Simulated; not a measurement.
# What other settings do to the phonons of LaYO2F2 (built on the sites of a database entry of LaOF), part 2 of 2

Which inputs matter for the phonons of LaYO2F2 (built on the sites of a database entry of LaOF), and which break the run?

DFT PBE+D3(BJ), scalar-relativistic, plane waves, PAW.

So far, highest frequency on the path or at a solved wavevector (cm⁻¹): step 3 (response at finite wavevector) 573.

The structure was built from a prototype and need not be the compound's stable phase.

### Step 4. Test: finite displacements in a 5×5×3 supercell

The change under test: finite displacements in a 5×5×3 supercell. Against the base run the input also has no typed dielectric and Born tensors and a cap on SCF iterations.

input.yaml

```yaml
crystal:
  lattice:
    - [3.9491705737, 0.0, 0.0]
    - [0.0, 3.9491705737, 0.0]
    - [0.0, 0.0, 5.6693653701]
  atoms:
    - { symbol: "Y", position: [0.0, 0.5, 0.7105914178] }
    - { symbol: La, position: [0.5, 0.0, 0.2849359094] }
    - { symbol: O, position: [0.0, 0.0, 0.5133053335] }
    - { symbol: O, position: [0.5, 0.5, 0.5133053335] }
    - { symbol: F, position: [0.0, 0.0, -0.0110689972] }
    - { symbol: F, position: [0.5, 0.5, -0.0110689972] }
kpoints:
  mp_grid: { grid: [6, 6, 4] }
hamiltonian:
  xc: pbe
  dispersion: d3bj
scf:
  occupations: { method: fixed }
  max_iter: 100
output:
  eigenvalues: true
phonons:
  method: fd
  supercell: [5, 5, 3]
  temperatures: { t_max: 1000, t_step: 50 }
  qpath:
    path:
      - [[0.0, 0.0, 0.0], [0.0, 0.5, 0.0], [0.5, 0.5, 0.0], [0.0, 0.0, 0.0], [0.0, 0.0, 0.5], [0.0, 0.5, 0.5], [0.5, 0.5, 0.5], [0.0, 0.0, 0.5]]
      - [[0.0, 0.5, 0.0], [0.0, 0.5, 0.5]]
      - [[0.5, 0.5, 0.0], [0.5, 0.5, 0.5]]
    npoints: 10
```

The run is started by

```
$ dft run input.yaml --threads 8 --pin off --max-ram 14336MiB --backend cpu --events-out ev --progress --plain --runs-dir out
```

Numbers of over 12 decimals in the logs are rounded to 6 here.

The log of the run:

```text
Error: 3 input errors — fix all and re-run
  1. invalid value for `phonons.supercell`: axis 0: the count 5 must divide kpoints.mp_grid.grid dimension 6 — the displaced supercells solve the k-mesh folded onto them, whose points must be the deck's own; the next dimension that the batch's repeats divide is 10
  2. invalid value for `phonons.supercell`: axis 1: the count 5 must divide kpoints.mp_grid.grid dimension 6 — the displaced supercells solve the k-mesh folded onto them, whose points must be the deck's own; the next dimension that the batch's repeats divide is 10
  3. invalid value for `phonons.supercell`: axis 2: the count 3 must divide kpoints.mp_grid.grid dimension 4 — the displaced supercells solve the k-mesh folded onto them, whose points must be the deck's own; the next dimension that the batch's repeats divide is 6
```

Wall time 0.02 s (8 threads of Arm Neoverse V2, shared host); peak memory 0.031 GiB.

The program refused the input before any cycle.

The program's message: “Error: 3 input errors — fix all and re-run
  1. invalid value for `phonons.supercell`: axis 0: the count 5 must divide kpoints.mp_grid.grid dimension 6 — the displaced supercells solve the k-mesh fold …”

The fault put into the input: a supercell that doesn't divide the k mesh.

### Step 5. Test: Fermi-Dirac smearing 0.25 eV

The change under test: Fermi-Dirac smearing 0.25 eV. Smearing changes how the states near the Fermi level or the gap screen a displacement. Against the base run the input also has no typed dielectric and Born tensors.

input.yaml, as its differences from that of step 4:

```diff
@@ -18,4 +18,3 @@
 scf:
-  occupations: { method: fixed }
-  max_iter: 100
+  occupations: { method: fermi_dirac, width: 0.25 }
 output:
@@ -23,4 +22,4 @@
 phonons:
-  method: fd
-  supercell: [5, 5, 3]
+  method: dfpt
+  qmesh: [2, 2, 2]
   temperatures: { t_max: 1000, t_step: 50 }
```

The log of the run:

```text
[...]
band count auto-derived: 32 (N_el = 48.0; filled up to band 24; 30 by the electrons, moments and atoms)
[...]
Crystal: 6 atoms, lattice volume = 88.419 Å³
Basis set: ecut = 420 eV, 1739 PW (Γ), exchange–correlation on 60×60×80 points (8 copies of the dense FFT grid, shifted against one another)
Bands: 32, of which v1, the nominal top of the filled ones, is band 24 counted from 1 (23 counted from 0)
Symmetry: 8 space group operations
k-points: 30 of 144 (time reversal used)
[...]
SCF iter   1: F=—  HF=-12864.025644 eV  |F-HF|=—  |Δ(HF+E_count)|=         —  Δρ=1.64e-3  dr2=1.11e-3  ethr=1.77e-3  ⟨swp⟩=5.2  Hψ=7659  notcnv=0
automatic band count: the SCF goes on with 40 bands, as 32 were too few: they end inside the smearing window of the response
[...]
SCF iter   2: F=—  HF=-12864.027884 eV  |F-HF|=—  |Δ(HF+E_count)|=   2.24e-3  Δρ=8.99e-4  dr2=3.19e-4  ethr=2.31e-6  ⟨swp⟩=2.8  Hψ=2309  notcnv=0
[...]
SCF iter  10: F=-12864.028405 eV  HF=-12864.028405 eV  |F-HF|=0.00e0  |Δ(HF+E_count)|=  2.75e-10  Δρ=3.60e-8  dr2=1.22e-12  ethr=1.00e-12  ⟨swp⟩=4.6  Hψ=5164  notcnv=0
SCF 1 converged in 10 iterations: F = -12864.028405 eV  dr2 = 1.22e-12
[...]
iter 1 solved again at ethr=2.74e-7 eV; its pass at ethr=3.10e-3 eV (dr2=1.32e-4 eV) is discarded
SCF iter   1: F=—  HF=-12864.028408 eV  |F-HF|=—  |Δ(HF+E_count)|=         —  Δρ=9.07e-7  dr2=4.59e-10  ethr=2.74e-7  ⟨swp⟩=3.1  Hψ=6357  notcnv=0
eigensolver tolerance schedule: the retry pair's looser diagonalisation over-reported the residual by 287092.03 of it (diagonalisation noise at an unbounded share of the residual, at the tolerance the schedule requests for it); recorded, not acted on — ethr = c·dr2/N_el stays at c = 1.0e-1
[...]
SCF iter   2: F=—  HF=-12864.028405 eV  |F-HF|=—  |Δ(HF+E_count)|=   3.53e-6  Δρ=6.21e-7  dr2=2.27e-10  ethr=1.00e-12  ⟨swp⟩=3.9  Hψ=2909  notcnv=0
[...]
SCF iter   5: F=-12864.028405 eV  HF=-12864.028405 eV  |F-HF|=1.82e-12  |Δ(HF+E_count)|=  9.09e-12  Δρ=9.03e-8  dr2=4.49e-12  ethr=1.00e-12  ⟨swp⟩=1.1  Hψ=2045  notcnv=0
SCF 2 converged in 5 iterations: F = -12864.028405 eV  dr2 = 4.49e-12
Bands: 30, of which v1, the nominal top of the filled ones, is band 24 counted from 1 (23 counted from 0)
k-points: 56 of 144 (irreducible under 2 space group operations, time reversal used)
[...]
SCF iter   5: F=-12864.028349 eV  HF=-12864.028349 eV  |F-HF|=0.00e0  |Δ(HF+E_count)|=  1.82e-11  Δρ=1.41e-7  dr2=3.77e-11  ethr=1.00e-12  ⟨swp⟩=8.2  Hψ=6596  notcnv=0
SCF 3 converged in 5 iterations: F = -12864.028349 eV  dr2 = 3.77e-11
[...]
SCF converged after 10 iterations
Free energy (F): -12864.028405 eV
[...]
Internal energy: -12864.027766 eV  (E = F + TS)
E sigma→0 (E₀):  -12864.028085 eV
Entropy (-TS):   -0.000639 eV (-0.107 meV/atom)
Fermi energy:    10.508451 eV
[...]
--- Band table (eV; the first three rows and the last of 30) ---
  k-point 0: bands = [... 20 lower, 6.7328, 7.0717, 7.8796, 7.8796, 12.7986, 13.5584, 13.7527, 13.7945, ... 12 higher]
  k-point 1: bands = [... 20 lower, 6.3543, 6.7036, 7.9426, 7.9426, 13.0442, 13.5092, 13.7886, 13.7886, ... 12 higher]
  k-point 2: bands = [... 20 lower, 6.3256, 6.3256, 8.0020, 8.0020, 13.2791, 13.4727, 13.7830, 13.7830, ... 12 higher]
  k-point 29: bands = [... 20 lower, 7.6475, 7.7186, 7.7186, 7.7896, 12.9802, 13.2484, 13.6735, 13.6735, ... 12 higher]
[...]
ASR residual: 6.892e-5 → 0.000e0 eV/Å²; symmetrization residual: 4.029e-6 eV/Å²
[...]
ASR residual per site (eV/Å²): 1.10e-5 7.20e-6 5.14e-5 5.14e-5 6.89e-5 6.89e-5
[...]
Unit cell's response to a homogeneous field, on a k mesh of 6×6×4: 2 representative field directions (Σ response iterations 18)
  ε∞ (high-frequency dielectric tensor):
        3.660893    -0.000000     0.000000
        0.000000     3.660893     0.000000
        0.000000    -0.000000     3.203697
  ε⁰ (static dielectric tensor): not given — the deck does not say what the cell's rigid motions are, and on a molecule in a box or a wire the rigid rotations would enter the sum over the modes at Γ. For a crystal or a slab, whose only rigid motions are the translations, set phonons.rigid_motions: translations.
  Born effective charges Z* (e; rows j = field, columns β = displacement):
    site 0:
         3.97754   -0.00000    0.00000
        -0.00000    3.97754   -0.00000
         0.00000    0.00000    3.34986
    site 1:
         4.08326    0.00000    0.00000
         0.00000    4.08326    0.00000
         0.00000    0.00000    3.56377
    site 2:
        -2.82789    0.00000   -0.00000
         0.00000   -2.68627    0.00000
        -0.00000    0.00000   -1.72372
    site 3:
        -2.68627   -0.00000   -0.00000
         0.00000   -2.82789    0.00000
        -0.00000    0.00000   -1.72372
    site 4:
        -1.31249    0.00000   -0.00000
        -0.00000   -1.23415   -0.00000
        -0.00000    0.00000   -1.73309
    site 5:
        -1.23415    0.00000   -0.00000
        -0.00000   -1.31249   -0.00000
        -0.00000    0.00000   -1.73309
  Z* charge neutrality: 9.468e-5 e pre-enforcement
[...]
optical modes at Γ without the LO–TO term, one row a degenerate level:
      ω (cm⁻¹)  modes    IR ((D/Å)²/amu)
        111.58      2             7.3467
        143.37      2             2.4948
        152.69      1             0.0000
        234.29      1            16.7961
        252.78      1             0.4011
        281.73      2             0.0086
        308.92      2            55.2498
        381.49      1             0.0000
        473.16      2             0.4072
        510.17      1             3.6881
  optical modes at Γ + LO–TO along q̂ = [1.0000, 0.0000, 0.0000]:
      ω (cm⁻¹)  modes    IR ((D/Å)²/amu)
        111.58      1             3.6733
        129.72      1             0.0806
        143.37      1             1.2474
        152.69      1             0.0000
        159.13      1             0.2787
        234.29      1            16.7961
        252.78      1             0.4011
        281.73      1             0.0043
        281.73      1             0.0000
[...]
optical modes at Γ + LO–TO along q̂ = [0.0000, 1.0000, 0.0000]:
      ω (cm⁻¹)  modes    IR ((D/Å)²/amu)
[...]
510.17      1             3.6881
        551.67      1            31.8515
  optical modes at Γ + LO–TO along q̂ = [0.0000, 0.0000, 1.0000]:
      ω (cm⁻¹)  modes    IR ((D/Å)²/amu)
        111.58      2             7.3467
        143.37      2             2.4948
        152.69      1             0.0000
        252.33      1             0.0022
        281.73      2             0.0086
        308.92      2            55.2498
        381.49      1             0.0000
        396.40      1             8.8218
        473.16      2             0.4072
        561.70      1            12.0613
--- Phonons (arbitrary-q DFPT): 6 irreducible q on the 2×2×2 mesh ---
[...]
interpolated dispersion: 94 rows × 18 modes
[...]
```

Elapsed: 3 min, on 8 threads; peak memory 1 GiB.

Numbers from this step:

| Property | Result |
| --- | --- |
| sum-rule residual before enforcement | 6.89e-5 eV/Å² |
| miss of the charge sum rule | 9.47e-5 e |
| highest frequency on the path or at a solved wavevector | 573.3 cm⁻¹ |

Frequencies (cm⁻¹) solved at each irreducible wavevector; negative means imaginary. Frequencies by wavevector, by row:

| q in reciprocal lattice units | star | mode 1 | mode 2 | mode 3 | mode 4 | mode 16 | mode 17 | mode 18 |
| --- | --- | --- | --- | --- | --- | --- | --- | --- |
| 0 0 0 | 1 | 0 | 0 | 0 | 111.6 | 473.2 | 473.2 | 510.2 |
| 0 0 -0.5 | 1 | 39.8 | 39.8 | 107.6 | 107.6 | 473.6 | 473.6 | 561.8 |
| 0 -0.5 0 | 2 | 102.5 | 104.1 | 117.4 | 125.4 | 409.7 | 508.9 | 525.8 |
| 0 -0.5 -0.5 | 2 | 95.6 | 101.5 | 113 | 118.6 | 411.2 | 498.4 | 509.6 |
| -0.5 -0.5 0 | 1 | -95.8 | 121.3 | 121.3 | 132.6 | 373.4 | 562.7 | 573.3 |
| -0.5 -0.5 -0.5 | 1 | -87.3 | 136.2 | 156.5 | 164 | 356.1 | 560 | 569.5 |

Without the LO-TO term. Patterns of degenerate modes are one choice out of their space. Modes at Γ, with each element's share of the kinetic energy:

| mode | frequency (cm⁻¹) | symmetry | Y % | La % | O % | F % |
| --- | --- | --- | --- | --- | --- | --- |
| 1 | 0.0 | acoustic | 30 | 47 | 11 | 13 |
| 2 | 0.0 | acoustic | 30 | 47 | 11 | 13 |
| 3 | 0.0 | acoustic | 30 | 47 | 11 | 13 |
| 4 | 111.6 | E | 36 | 2 | 1 | 61 |
| 5 | 111.6 | E | 36 | 2 | 1 | 61 |
| 6 | 143.4 | E | 26 | 46 | 0 | 27 |
| 7 | 143.4 | E | 26 | 46 | 0 | 27 |
| 8 | 152.7 | B1 | 0 | 0 | 30 | 70 |
| 9 | 234.3 | A1 | 5 | 16 | 9 | 70 |
| 10 | 252.8 | A1 | 63 | 36 | 0 | 1 |
| 11 | 281.7 | E | 0 | 0 | 2 | 98 |
| 12 | 281.7 | E | 0 | 0 | 2 | 98 |
| 13 | 308.9 | E | 8 | 5 | 86 | 1 |
| 14 | 308.9 | E | 8 | 5 | 86 | 1 |
| 15 | 381.5 | B1 | 0 | 0 | 70 | 30 |
| 16 | 473.2 | E | 0 | 0 | 100 | 0 |
| 17 | 473.2 | E | 0 | 0 | 100 | 0 |
| 18 | 510.2 | A1 | 2 | 1 | 80 | 16 |

With Fermi-Dirac smearing 0.25 eV the modes on the same q mesh, paired by rank, move by up to 0.4 cm⁻¹. The gap is many times the width, so the smearing changes the occupations by next to nothing.

### Step 6. Summary of results

| Property | Result |
| --- | --- |
| highest optical mode at the zone centre (no LO-TO term), base | 510 cm⁻¹ |
| lowest optical zone-centre mode, base | 112 cm⁻¹ |
| highest optical mode at the zone centre (no LO-TO term), Fermi-Dirac smearing 0.25 eV | 510 cm⁻¹ |
| lowest optical zone-centre mode, Fermi-Dirac smearing 0.25 eV | 112 cm⁻¹ |

What this shows: With finite displacements in a 5×5×3 supercell the run was refused at the start: a supercell that doesn't divide the k mesh. With Fermi-Dirac smearing 0.25 eV the modes on the same q mesh, paired by rank, move by up to 0.4 cm⁻¹. The gap is many times the width, so the smearing changes the occupations by next to nothing. The base run itself has imaginary modes: it ran to its end, but the structure is not a minimum. The q mesh stands for a supercell only 7.9 Å across, so branches between the solved wavevectors are rough. The program warns that the interpolation holds no quadrupole term, so branches close to Γ can be off in this crystal. Spin-orbit coupling is left out, which can matter for the heavy elements here. In the phonons the program treats the change of the C6 weights of the dispersion term with coordination only in part. The starting cell was built on a prototype and not taken from a measurement, so the phase need not exist. These are harmonic frequencies at zero temperature: anharmonic shifts, linewidths and thermal expansion are left out.

[Logs are printed without paths, hosts, clocks, repeated set-up lines and the standing remarks that a program may print on its own settings, such as how far it seeks lower states.]

[Hosts, paths, dates, database ids (printed as entryN), source tags and the programs' standing remarks are cut or masked in the printed files.]
